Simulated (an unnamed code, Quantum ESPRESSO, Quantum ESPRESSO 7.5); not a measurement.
# Band edges of honeycomb BeS, 1 layer under strain

How do the band edges of honeycomb BeS, 1 layer move against the vacuum when the sheet is stretched?

Calculated with Quantum ESPRESSO 7.5; plane-wave DFT, PBE, GBRV ultrasoft pseudopotentials (geometry by the unnamed code with PAW datasets; geometry under PBE).

**1. Set-up**

The cell holds 2 atoms: 1 S and 1 Be. Its edges and angles: a = 3.460 Å, b = 3.460 Å, c = 15.000 Å, α = 90.0°, β = 90.0°, γ = 120.0°. It derives from BeS. Vacuum lies along c.

This sheet is a model structure: its symmetry is held, and its stability is not tested here.

**2. Relaxation with the unnamed code**

The geometry comes first, from a plane-wave PAW code, so that the later runs on this slab share one structure.

Input file input.yaml:

```yaml
crystal:
  lattice:
    - [3.46, 0.0, 0.0]
    - [-1.73, 2.9964478971, 0.0]
    - [0.0, 0.0, 15.0]
  atoms:
    - { symbol: S, position: [0.6666666667, 0.3333333333, 0.5] }
    - { symbol: Be, position: [0.3333333333, 0.6666666667, 0.5] }
kpoints:
  mp_grid: { grid: [12, 12, 1] }
hamiltonian:
  xc: pbe
scf:
  occupations: { method: fermi_dirac, width: 0.05 }
  convergence: { dr2_threshold: 1.0e-08 }
efield:
  axis: 3
  dipole_correction: true
  ramp_position: 0.97
  ramp_width: 0.04
relax:
  f_tol: 0.01
  cell: { fix: [c, alpha, beta] }
output:
  write_potential: true
  write_density: true
  volumetric_format: npy
```

Command:

```bash
$ dft run input.yaml --threads 2 --pin off --max-ram 4096MiB --backend cpu --events-out ev --progress --plain --runs-dir out
```

Numbers of over 12 decimals in the logs are rounded to 6 here.

The program printed:

```text
Warning: relax.cell: scf.convergence.dr2_threshold = 1e-8 eV is looser than the 2e-10 eV advised for a relaxation that steers and ends on the stress (1e-10 eV for each atom of the cell: 2). What an SCF threshold leaves in a stress goes as its square root, and in the free energy as the threshold itself, and one threshold admits the most on a small cell: [figures from the program's tests cut] Set scf.convergence.dr2_threshold to 2e-10 eV or tighter. The threshold is an SCF's pass mark: one that does not reach it within its budget of iterations ends unconverged, or closes short of it on a stop that the run arms, and scf.convergence.dr2_threshold's page says what that costs each kind of run
Engine: dft, x86_64-unknown-linux-gnu
Pseudopotentials: kind: paw
Pseudopotential: S, paw, valence charge 6, recommended cutoff 420 eV (normal), S.paw
Pseudopotential: Be, paw, valence charge 2, recommended cutoff 420 eV (normal), Be.paw
Functional definition: PBE
  parameter kappa = 0.804
  parameter beta = 0.066725
  exchange = pbe_x(kappa = kappa, mu = beta*pi^2/3)
  correlation = pbe_c(beta = beta)
Crystal: 2 atoms, lattice volume = 155.516 Å³
Basis set: ecut = 420 eV, 3057 PW (Γ), exchange–correlation on 48×48×216 points (8 copies of the dense FFT grid, shifted against one another)
Bands: 8, of which v1, the nominal top of the filled ones, is band 4 counted from 1 (3 counted from 0)
Symmetry: 6 space group operations
k-points: 19 of 144 (time reversal used)
Non-local potential: S, projectors of the file, l = 0: 2, l = 1: 2, l = 2: 2
Non-local potential: Be, projectors of the file, l = 0: 2, l = 1: 2, l = 2: 1
PAW form: soft (Blöchl's): semilocal exchange-correlation on the pseudo side does not see the compensation charge
PAW one-centre angular grid: S, 110 points (default); XC on 64 Gauss nodes
PAW one-centre angular grid: Be, 110 points (default); XC on 64 Gauss nodes
Initial density: superposition of atomic densities (neutral atoms: chi_scale 0, normalization atom), corrected by the library's trained network
Initial wavefunctions: pseudopotential atomic-orbital guess
Functional: x = pbe(κ = 0.804, μ = 0.219515), c = pbe(β = 0.066725)
SCF iter   1: F=—  HF=-996.560956 eV  |F-HF|=—  |Δ(HF+E_count)|=         —  Δρ=9.16e-4  dr2=6.45e-3  ethr=1.77e-3  p=-0.001 e·Å  D=-8.46e-4 V/Å  ΔV_dip=0.01 eV  dr2_dipole=8.09e-7  V_vac-E_F(+/−)=3.73/3.72 eV  ⟨swp⟩=8.5  Hψ=1529  notcnv=0
efield: sawtooth ramp at fractional position 0.9700 (set: `efield.ramp_position`, or a place that a band, a saddle search or an elastic batch's reference lends), width 0.0400; the density the first Hamiltonian is built on has a dipole p = -0.001 e·Å; the dipole correction subtracts the counter field D = -8.46e-4 V/Å, which shifts the + side's vacuum level by +0.01 eV against the − side's; the planar-averaged density in the ramp window peaks in size at 9.3e-5 e/Å³
preconditioner: auto → none  [insulator: Δε(μ)=4.430 eV  Ē_g=11.268 eV  σ=0.050 eV  W_gap=1.00  n_scr=6 (ndim 8)  ℏωp=8.4 eV  f_vac=0.698  D(μ)=0.00/eV (n_scr^D=0)  ε∞_Penn≈1.6]
SCF iter   2: F=—  HF=-996.557439 eV  |F-HF|=—  |Δ(HF+E_count)|=   3.52e-3  Δρ=4.71e-4  dr2=9.46e-4  ethr=8.06e-5  p=-0.000 e·Å  D=-1.60e-4 V/Å  ΔV_dip=0.00 eV  dr2_dipole=1.83e-8  V_vac-E_F(+/−)=4.00/4.00 eV  ⟨swp⟩=2.8  Hψ=432  notcnv=0
SCF iter   3: F=—  HF=-996.557057 eV  |F-HF|=—  |Δ(HF+E_count)|=   3.81e-4  Δρ=1.69e-4  dr2=6.51e-5  ethr=1.18e-5  p=-0.000 e·Å  D=-4.26e-4 V/Å  ΔV_dip=0.01 eV  dr2_dipole=7.81e-7  V_vac-E_F(+/−)=4.17/4.16 eV  ⟨swp⟩=2.4  Hψ=271  notcnv=0
SCF iter   4: F=—  HF=-996.557045 eV  |F-HF|=—  |Δ(HF+E_count)|=   1.29e-5  Δρ=7.23e-5  dr2=1.96e-5  ethr=8.14e-7  p=0.000 e·Å  D=5.19e-4 V/Å  ΔV_dip=-0.01 eV  dr2_dipole=1.55e-6  V_vac-E_F(+/−)=4.18/4.19 eV  ⟨swp⟩=2.0  Hψ=288  notcnv=0
SCF iter   5: F=—  HF=-996.557052 eV  |F-HF|=—  |Δ(HF+E_count)|=   7.28e-6  Δρ=2.29e-5  dr2=2.86e-6  ethr=2.45e-7  p=-0.000 e·Å  D=-3.05e-4 V/Å  ΔV_dip=0.00 eV  dr2_dipole=5.12e-7  V_vac-E_F(+/−)=4.19/4.19 eV  ⟨swp⟩=2.2  Hψ=265  notcnv=0
SCF iter   6: F=—  HF=-996.557053 eV  |F-HF|=—  |Δ(HF+E_count)|=   1.60e-6  Δρ=1.10e-5  dr2=1.41e-7  ethr=3.58e-8  p=0.000 e·Å  D=1.80e-5 V/Å  ΔV_dip=-0.00 eV  dr2_dipole=2.39e-9  V_vac-E_F(+/−)=4.19/4.19 eV  ⟨swp⟩=2.1  Hψ=196  notcnv=0
SCF iter   7: F=-996.557055 eV  HF=-996.557055 eV  |F-HF|=4.54e-8  |Δ(HF+E_count)|=   2.02e-6  Δρ=1.69e-6  dr2=3.20e-9  ethr=1.25e-10  p=0.000 e·Å  D=1.63e-6 V/Å  ΔV_dip=-0.00 eV  dr2_dipole=4.27e-12  V_vac-E_F(+/−)=4.19/4.19 eV  ⟨swp⟩=7.1  Hψ=928  notcnv=0
SCF 1 converged in 7 iterations: F = -996.557055 eV  dr2 = 3.20e-9
  greatest PAW one-centre occupation: 0.847 electrons in one spin orbital (limit 2), on the S atom at site 0 (counted from 0), in its partial waves of l = 0
relax step   1: F+E_penalty+E_count = -996.55705550 eV  Δ(F+E_penalty+E_count) = +0.000e0 eV  max|allowed force component| = 1.739e-6 eV/Å  Δτ_max = 0.0000 Å  P = -0.079 GPa  Ω = 155.516 Å³  fix = [c, alpha, beta]  reactions: c +0.000 GPa  (7 SCF iters, accepted)
Crystal: 2 atoms, lattice volume = 155.282 Å³
Basis set: ecut = 420 eV, 3045 PW (Γ), exchange–correlation on 48×48×216 points (8 copies of the dense FFT grid, shifted against one another)
Initial density: handed on by an earlier stage of this run
Initial wavefunctions: those handed on with the density
iter 1 solved again at ethr=1.57e-7 eV; its pass at ethr=3.10e-3 eV (dr2=1.25e-5 eV) is discarded
SCF iter   1: F=—  HF=-996.557228 eV  |F-HF|=—  |Δ(HF+E_count)|=         —  Δρ=7.52e-5  dr2=1.37e-5  ethr=1.57e-7  p=0.000 e·Å  D=1.63e-6 V/Å  ΔV_dip=-0.00 eV  dr2_dipole=5.09e-12  V_vac-E_F(+/−)=4.20/4.20 eV  ⟨swp⟩=2.4  Hψ=1486  notcnv=0
efield: sawtooth ramp at fractional position 0.9700 (set: `efield.ramp_position`, or a place that a band, a saddle search or an elastic batch's reference lends), width 0.0400; the density the first Hamiltonian is built on has a dipole p = 0.000 e·Å; the dipole correction subtracts the counter field D = 1.63e-6 V/Å, which shifts the + side's vacuum level by -0.00 eV against the − side's; the planar-averaged density in the ramp window peaks in size at 5.9e-8 e/Å³
preconditioner: auto → none  [insulator: Δε(μ)=4.475 eV  Ē_g=11.384 eV  σ=0.050 eV  W_gap=1.00  n_scr=6 (ndim 8)  ℏωp=8.4 eV  f_vac=0.691  D(μ)=0.00/eV (n_scr^D=0)  ε∞_Penn≈1.5]
[...]
efield: sawtooth ramp at fractional position 0.9700 (set: `efield.ramp_position`, or a place that a band, a saddle search or an elastic batch's reference lends), width 0.0400; the density the first Hamiltonian is built on has a dipole p = -0.000 e·Å; the dipole correction subtracts the counter field D = -3.16e-6 V/Å, which shifts the + side's vacuum level by +0.00 eV against the − side's; the planar-averaged density in the ramp window peaks in size at 4.7e-8 e/Å³
preconditioner: auto → none  [insulator: Δε(μ)=4.475 eV  Ē_g=11.390 eV  σ=0.050 eV  W_gap=1.00  n_scr=6 (ndim 8)  ℏωp=8.4 eV  f_vac=0.691  D(μ)=0.00/eV (n_scr^D=0)  ε∞_Penn≈1.5]
SCF iter   2: F=—  HF=-996.557249 eV  |F-HF|=—  |Δ(HF+E_count)|=   3.76e-5  Δρ=2.86e-5  dr2=1.80e-6  ethr=2.15e-7  p=0.000 e·Å  D=3.55e-6 V/Å  ΔV_dip=-0.00 eV  dr2_dipole=4.34e-11  V_vac-E_F(+/−)=4.20/4.20 eV  ⟨swp⟩=2.0  Hψ=228  notcnv=0
SCF iter   3: F=—  HF=-996.557248 eV  |F-HF|=—  |Δ(HF+E_count)|=   8.26e-7  Δρ=3.37e-6  dr2=1.36e-8  ethr=2.25e-8  p=-0.000 e·Å  D=-6.03e-6 V/Å  ΔV_dip=0.00 eV  dr2_dipole=2.72e-10  V_vac-E_F(+/−)=4.19/4.19 eV  ⟨swp⟩=2.6  Hψ=222  notcnv=0
SCF iter   4: F=—  HF=-996.557248 eV  |F-HF|=—  |Δ(HF+E_count)|=   1.16e-8  Δρ=1.47e-6  dr2=1.35e-8  ethr=1.25e-10  p=0.000 e·Å  D=2.13e-5 V/Å  ΔV_dip=-0.00 eV  dr2_dipole=2.32e-9  V_vac-E_F(+/−)=4.19/4.19 eV  ⟨swp⟩=8.7  Hψ=791  notcnv=0
SCF iter   5: F=-996.557248 eV  HF=-996.557248 eV  |F-HF|=3.31e-10  |Δ(HF+E_count)|=   3.77e-9  Δρ=3.34e-7  dr2=4.22e-10  ethr=1.25e-10  p=-0.000 e·Å  D=-2.67e-6 V/Å  ΔV_dip=0.00 eV  dr2_dipole=7.02e-11  V_vac-E_F(+/−)=4.19/4.19 eV  ⟨swp⟩=6.6  Hψ=818  notcnv=0
SCF 3 converged in 5 iterations: F = -996.557248 eV  dr2 = 4.22e-10
relax step   3: F+E_penalty+E_count = -996.55724846 eV  Δ(F+E_penalty+E_count) = -5.731e-5 eV  max|allowed force component| = 9.655e-7 eV/Å  Δτ_max = 0.0000 Å  P = +0.000 GPa  Ω = 155.009 Å³  energy of the carried Pulay correction = +6.267e-6 eV  fix = [c, alpha, beta]  reactions: c +0.000 GPa  (5 SCF iters, accepted)
Initial wavefunctions: pseudopotential atomic-orbital guess (no wavefunctions were taken with the density)
iter 1 solved again at ethr=1.42e-5 eV; its pass at ethr=3.10e-3 eV (dr2=1.14e-3 eV) is discarded
SCF iter   1: F=—  HF=-996.557271 eV  |F-HF|=—  |Δ(HF+E_count)|=         —  Δρ=3.37e-6  dr2=7.15e-9  ethr=1.42e-5  p=-0.000 e·Å  D=-2.67e-6 V/Å  ΔV_dip=0.00 eV  dr2_dipole=6.95e-11  V_vac-E_F(+/−)=4.19/4.19 eV  ⟨swp⟩=2.4  Hψ=1931  notcnv=0
efield: sawtooth ramp at fractional position 0.9700 (set: `efield.ramp_position`, or a place that a band, a saddle search or an elastic batch's reference lends), width 0.0400; the density the first Hamiltonian is built on has a dipole p = -0.000 e·Å; the dipole correction subtracts the counter field D = -2.67e-6 V/Å, which shifts the + side's vacuum level by +0.00 eV against the − side's; the planar-averaged density in the ramp window peaks in size at 4.7e-8 e/Å³
eigensolver tolerance schedule: the retry pair's looser diagonalisation over-reported the residual by 158838.07 of it (diagonalisation noise at an unbounded share of the residual, at the tolerance the schedule requests for it); recorded, not acted on — ethr = c·dr2/N_el stays at c = 1.0e-1
preconditioner: auto → none  [insulator: Δε(μ)=4.476 eV  Ē_g=11.387 eV  σ=0.050 eV  W_gap=1.00  n_scr=6 (ndim 8)  ℏωp=8.4 eV  f_vac=0.691  D(μ)=0.00/eV (n_scr^D=0)  ε∞_Penn≈1.5]
SCF iter   2: F=—  HF=-996.557242 eV  |F-HF|=—  |Δ(HF+E_count)|=   2.88e-5  Δρ=1.69e-6  dr2=2.78e-9  ethr=8.94e-11  p=0.000 e·Å  D=3.70e-6 V/Å  ΔV_dip=-0.00 eV  dr2_dipole=4.36e-11  V_vac-E_F(+/−)=4.19/4.19 eV  ⟨swp⟩=12.9  Hψ=1339  notcnv=0
SCF iter   3: F=-996.557242 eV  HF=-996.557242 eV  |F-HF|=2.18e-11  |Δ(HF+E_count)|=  4.37e-10  Δρ=1.03e-6  dr2=7.47e-10  ethr=3.47e-11  p=0.000 e·Å  D=6.97e-7 V/Å  ΔV_dip=-0.00 eV  dr2_dipole=2.34e-13  V_vac-E_F(+/−)=4.19/4.19 eV  ⟨swp⟩=6.0  Hψ=766  notcnv=0
SCF 4 converged in 3 iterations: F = -996.557242 eV  dr2 = 7.47e-10
relax step   4: F+E_penalty+E_count = -996.55724185 eV  Δ(F+E_penalty+E_count) = +6.613e-6 eV  max|allowed force component| = 5.232e-6 eV/Å  Δτ_max = 0.0000 Å  P = +0.000 GPa  Ω = 155.009 Å³  fix = [c, alpha, beta]  reactions: c +0.000 GPa  stress off target by 3.18e-4 GPa on what of the cell is left free  SCF on the basis re-selected at this cell (its energy is not comparable with the rows above)  (3 SCF iters)
basis re-selected at this cell: Δ(F+E_penalty+E_count) = +6.613e-6 eV, ΔP = -0.000 GPa vs the last step (what re-selecting the basis moved, of the pressure what is left beyond the Pulay correction that the steps carried, after the strain that the cell walked since its last selection, with what the two solves' SCF thresholds leave and, on support functions, any second-order correction that the steps lacked; it is no m [...]
WARN: The output density's exchange-correlation potential varies sharply where the density is thin. Do not read a vacuum level from v_tot or v_xc, or from such a field of the output density. On a cell that repeats whose density bears no net charge and no dipole along the vacuum's axis use v_es (v_loc + v_h of the components); under efield.dipole_correction with no amplitude use v_es + v_field, which holds any externa [...]
SCF converged after 3 iterations
Free energy (F): -996.557242 eV
Harris-Foulkes:  -996.557242 eV  (|F-HF|=2.18e-11)
Internal energy: -996.557242 eV  (E = F + TS)
E sigma→0 (E₀):  -996.557242 eV
Fermi energy:    -2.122016 eV
Dipole field:    D = 0.000001 V/Å  (p = 0.000001 e·Å, saw-weighted, corrected)
Work function:   Φ+ = 4.1942 eV   Φ− = 4.1942 eV
Levels:          The Fermi level and band energies are counted from a zero that moves with the ramp; work functions are not
--- Per-component energies (eV) ---
  E_band       = -70.060511
  E_kinetic    = 126.800837
  E_local      = -1188.062524  (includes V_loc(G=0)·N_el)
  E_nonlocal   = 33.017638
  E_hartree    = 536.039017
  E_xc         = -116.329962
  E_vxc        = -107.410671  (∫ρ·V_xc dr)
  E_paw        = -660.017165  (= ΣΔE_a)
  E_vpaw       = -6.483828  (= ΣTr[D̂ρ^β])
  E_aug_tail   = 0.000001  (compensation charges beyond the density's cutoff)
  E_efield     = 0.000000  (sawtooth field / dipole correction)
  E_vefield    = -0.000002  (∫n·V_field dr)
  E_ewald      = 271.994916
  E_smearing   = -0.000000  (= −TS)
  E_closure    = -0.000000  (closes the sum)
  Σ components = -996.557242   (vs F -996.557242, Δ=0.00e0)
--- Forces (eV/Å), atoms counted from 1 ---
  atom   1  S      0.00000000     0.00000000     0.00000478
  atom   2  Be    -0.00000000     0.00000000    -0.00000569
  max |Σ_I F_I| component: 9.07e-7 eV/Å
--- Stress (GPa, compression-positive) ---
        0.000318       0.000000       0.000000
        0.000000       0.000318      -0.000000
        0.000000      -0.000000       0.000038
  P = ⅓ Tr σ = 0.0002 GPa (0.002 kbar)
--- Band table (eV; the first three rows and the last of 19) ---
  k-point 0: bands = ["-16.5112", "-6.4032", "-4.9070", "-4.9070", "0.6311", "1.9318", "2.2126", "2.2161"]
  k-point 1: bands = ["-16.4560", "-6.3209", "-5.2650", "-5.0348", "0.7922", "2.0220", "2.0449", "2.4923"]
  k-point 2: bands = ["-16.2978", "-6.1156", "-6.0806", "-5.3477", "1.1270", "1.9428", "2.2350", "2.9327"]
  k-point 18: bands = ["-15.3217", "-8.1804", "-8.0357", "-4.3509", "0.2578", "3.7324", "5.0682", "5.3432"]
--- Relaxed structure (3 steps of the walk, 3 accepted, 1 SCFs on fresh bases) ---
  F+E_penalty+E_count = -996.55724185 eV   max|allowed force component| = 5.232e-6 eV/Å   (the final SCF, on the basis selected at the relaxed cell)
  cell:  # Å, volume = 155.0086 Å³
    - [3.454354, 0.0, 0]
    - [-1.727177, 2.991559, 0]
    - [0, 0, 15.0]
  atoms:
    - { symbol: S, position: [0.666667, 0.333333, 0.500000] }
    - { symbol: Be, position: [0.333333, 0.666667, 0.500000] }
```

Run time: 6.7 s. Hardware: 2 threads of AMD EPYC 7R43, shared host; peak memory 0.44 GiB; 9.8 s of CPU time.

The steps of the relaxation:

```csv
step,energy less that of the first step (eV),largest force component (eV/Å),pressure (GPa),volume (Å³)
1,0.0000,0.0000,-0.08,155.52
2,-0.0001,0.0000,-0.04,155.28
3,-0.0002,0.0000,0.00,155.01
4*,-0.0002,0.0000,0.00,155.01
```

Relaxation steps marked * repeat the geometry before them on a plane-wave basis chosen anew for their cell, so energy and pressure can jump there.

```csv
cell as run,before,after,change
a (Å),3.460,3.454,-0.2 %
b (Å),3.460,3.454,-0.2 %
```

Final coordinates:

```xyz
2
Lattice="3.4544 0.0000 0.0000 -1.7272 2.9916 0.0000 0.0000 0.0000 15.0000" Properties=species:S:1:pos:R:3
S     1.7272    0.9972    7.5000
Be    0.0000    1.9944    7.5000
```

Numbers from this step:

* free energy: -996.5572 eV
* Fermi energy: -2.122 eV
* gap by band count: 4.476 eV
* symmetry operations: 6
* dipole along the normal: 1.23e-6 e·Å
* vacuum level at the upper face over a Fermi level inside the gap: 4.194 eV
* vacuum level at the lower face over a Fermi level inside the gap: 4.194 eV

(Continued in part 2 of 3.)

[Logs are printed without paths, hosts, clocks, repeated set-up lines and the standing remarks that a program may print on its own settings, such as how far it seeks lower states.]

[Hosts, paths, dates, database ids (printed as entryN), source tags and the programs' standing remarks are cut or masked in the printed files.]

[Maps of the electrostatic potential energy from the unnamed code leave out the sawtooth potential of an applied field or a dipole correction, so their vacuum need not be flat; planar profiles and work functions include it.]
